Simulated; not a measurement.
# Static equation of state of random alloy of the diamond Ge-Sn line, x = 0.0312 (64 atoms)

The cell holds 64 atoms: 62 Ge and 2 Sn. Cell: a = 11.759 Å, b = 11.811 Å, c = 11.878 Å, α = 88.4°, β = 91.3°, γ = 89.5°. It derives from Ge (diamond Ge-Sn) and Sn, repeated 2×2×2. The starting structure: Diamond Ge-Sn: 64 atoms, 2 of 64 Ge sites given to Sn at random, cell and internal coordinates interpolated linearly between the end members (Vegard's rule); not relaxed, displaced by a Gaussian of 0.02 Å. Lattice constants are starting values near those of PBE.

Calculated with an electronic-structure code: Kohn-Sham DFT, RPBE, PAW (set soft_2), plane waves; cutoff 420 eV, Γ point, fermi-dirac smearing of 0.025 eV. Cell and atoms were relaxed first, to V0 = 25.756 Å³ an atom at a residual P0 = 0.008 GPa. The cell was then scaled evenly, and the atoms were relaxed at each volume.

```
volume (Å³/atom)  pressure (GPa)
          23.181           6.553
          24.211               ?
          24.984           1.685
          26.529          -1.355
          27.302          -2.277
```

Task: Fit the third-order Birch–Murnaghan equation to the rows given and interpolate to the withheld row.

**Working.**

Take the Eulerian strain f = ½[(V0/V)^(2/3) − 1] and the normalised pressure F = (P − P0) / [3f(1 + 2f)^(5/2)]. The third-order Birch–Murnaghan equation is then the line F = B0 + (3/2)B0(B′ − 4) f, so u = f and v = F.

| u = f | v = F (GPa) |
| --- | --- |
| 0.0363827 | 50.3060 |
| 0.0102570 | 51.8047 |
| -0.00975639 | 48.9173 |
| -0.0190506 | 44.0598 |

With n = 4: mean u = 0.00445817, mean v = 48.7719, Σ(u − ū)² = 0.0018075, Σ(u − ū)(v − v̄) = 0.17527. Slope b = 0.17527 / 0.0018075 = 96.967; intercept a = v̄ − b ū = 48.340.

So B0 = a = 48.3 GPa and B′ = 4 + 2b/(3a) = 5.34. At the withheld volume f = 0.02106, F = a + b f = 50.38 GPa, and P = P0 + 3f(1 + 2f)^(5/2) F.

Prediction at 24.211: 3.537 GPa. The run gave 3.682 GPa, so the fit is low by 0.15 GPa (3.9 % of the value).

The series isn't one smooth equation of state: even a line fitted to all rows, the withheld one included, misses F by up to 5.6 %. B0 and B′ are then only the numbers of this fit, not moduli of the material. Among the rows given, the largest miss of the fit is at 23.181, by 0.20 GPa (2.3 % of the range of the table).

Limits: Static cells at zero temperature; the cell shape is held. The program notes that the SCF threshold of these relaxations is loose for the stress. Only the Γ point is sampled, in a cell whose shortest periodic width is 12 Å, which is coarse for a cell with partly filled levels.

Measured cost of this study's runs, whether or not they are used above (RPBE, SnGe31, 64 atoms, k-mesh 1×1×1, cutoff 420 eV), all on 4 threads of Arm Neoverse V2, shared host:

| run | runs | wall time |
| --- | --- | --- |
| SCF and DOS | 1 | 33 s |
| relaxation of atoms | 5 | 44 to 83 s each |

[Logs are printed without paths, hosts, clocks, repeated set-up lines and the standing remarks that a program may print on its own settings, such as how far it seeks lower states.]

[Hosts, paths, dates, database ids (printed as entryN), source tags and the programs' standing remarks are cut or masked in the printed files.]
